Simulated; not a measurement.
## Li3As (model cell, started as anti-ReO3 type): vibrational entropy S against temperature, fitted and tested on a withheld row

System: Li3As (model cell, started as anti-ReO3 type), 1 As and 3 Li in the cell, space group Pm-3m. Cell as run: a = 4.876, b = 4.876, c = 4.876 Å, angles 90.0, 90.0, 90.0°, 4 atoms. From the study “Li3As (model cell, started as anti-ReO3 type): from the cell to its phonons”.

Method: DFT PBEsol, scalar-relativistic, plane waves, PAW; PAW set soft_1. Settings shared by all rows: cutoff 420 eV, 8×8×8 k-mesh, 2×2×2 q-mesh, fixed occupations, PAW set soft 1. Without the field, the optical modes at Γ span 140 to 499 cm⁻¹. With the macroscopic field of the longitudinal modes the top of the zone-centre spectrum lies at 527 cm⁻¹, against 499 cm⁻¹ without it. The starting cell was built on a prototype and not taken from a measurement, so the phase need not exist. These are harmonic frequencies at zero temperature: anharmonic shifts, linewidths and thermal expansion are left out.

Harmonic thermodynamic functions per atom, from the density of states. Interpolated from a 2×2×2 q mesh.

Results; the value marked ? is withheld:

```tsv
temperature (K)	vibrational entropy S (J/mol-atom/K)
0	0.00
50	4.06
100	11.26
200	22.77
300	31.17
400	37.64
500	?
600	47.22
700	50.94
800	54.19
900	57.08
1000	59.67
```

Fit the rows given and predict the vibrational entropy S at temperature = 500 K.

**Law.** At high temperature the harmonic entropy is S = 3R [ln(T/θ₀) + 1] + b/T², with kθ₀ the geometric mean of ħω, so S − 3R ln T is a straight line in 1/T² (3R = 24.943 J/(mol K), T in K). Only rows from 300 K up are used. In symbols, S − 3R ln T = c0 + c1 (10⁴/T²), with vibrational entropy S in J/mol-atom/K.

**Fit.** Least squares on 7 rows: the means are 0.0371096 for 10⁴/T² and -112.213 for S − 3R ln T; the sums about the means are Sxx = 0.00829651 and Sxy = 0.125972. So c1 = Sxy/Sxx = 15.1837 and c0 = -112.213 − c1 × 0.0371096 = -112.777.

```tsv
temperature (K)	10⁴/T²	S − 3R ln T	computed	fit	computed − fit
300	0.11111	-111.1017	31.17	31.182	-0.012
400	0.0625	-111.8075	37.64	37.619	0.021
600	0.027778	-112.3412	47.22	47.206	0.014
700	0.020408	-112.4662	50.94	50.939	0.001
800	0.015625	-112.5469	54.19	54.197	-0.007
900	0.012346	-112.5949	57.08	57.085	-0.005
1000	0.01	-112.6329	59.67	59.678	-0.008
```

The intercept is 3R (1 − ln θ₀), so θ₀ = exp(1 − c0/3R) = 250 K, or 174 cm⁻¹.

**Prediction.** At temperature = 500 K, 10⁴/T² = 0.04, the fit gives S − 3R ln T = -112.1697, so the law predicts 42.844 J/mol-atom/K. The computed value is 42.86 J/mol-atom/K, 0.016 above the prediction (under 0.1 % of it). The row lies between fitted rows, so this is an interpolation.

Run time: 65 s on 4 threads of Intel Xeon Platinum 8488C (Sapphire Rapids), shared host (DFPT phonons, PBEsol, Li3As, 4 atoms, k-mesh 8×8×8, cutoff 420 eV, q-mesh 2×2×2).

[Logs are printed without paths, hosts, clocks, repeated set-up lines and the standing remarks that a program may print on its own settings, such as how far it seeks lower states.]

[Hosts, paths, dates, database ids (printed as entryN), source tags and the programs' standing remarks are cut or masked in the printed files.]
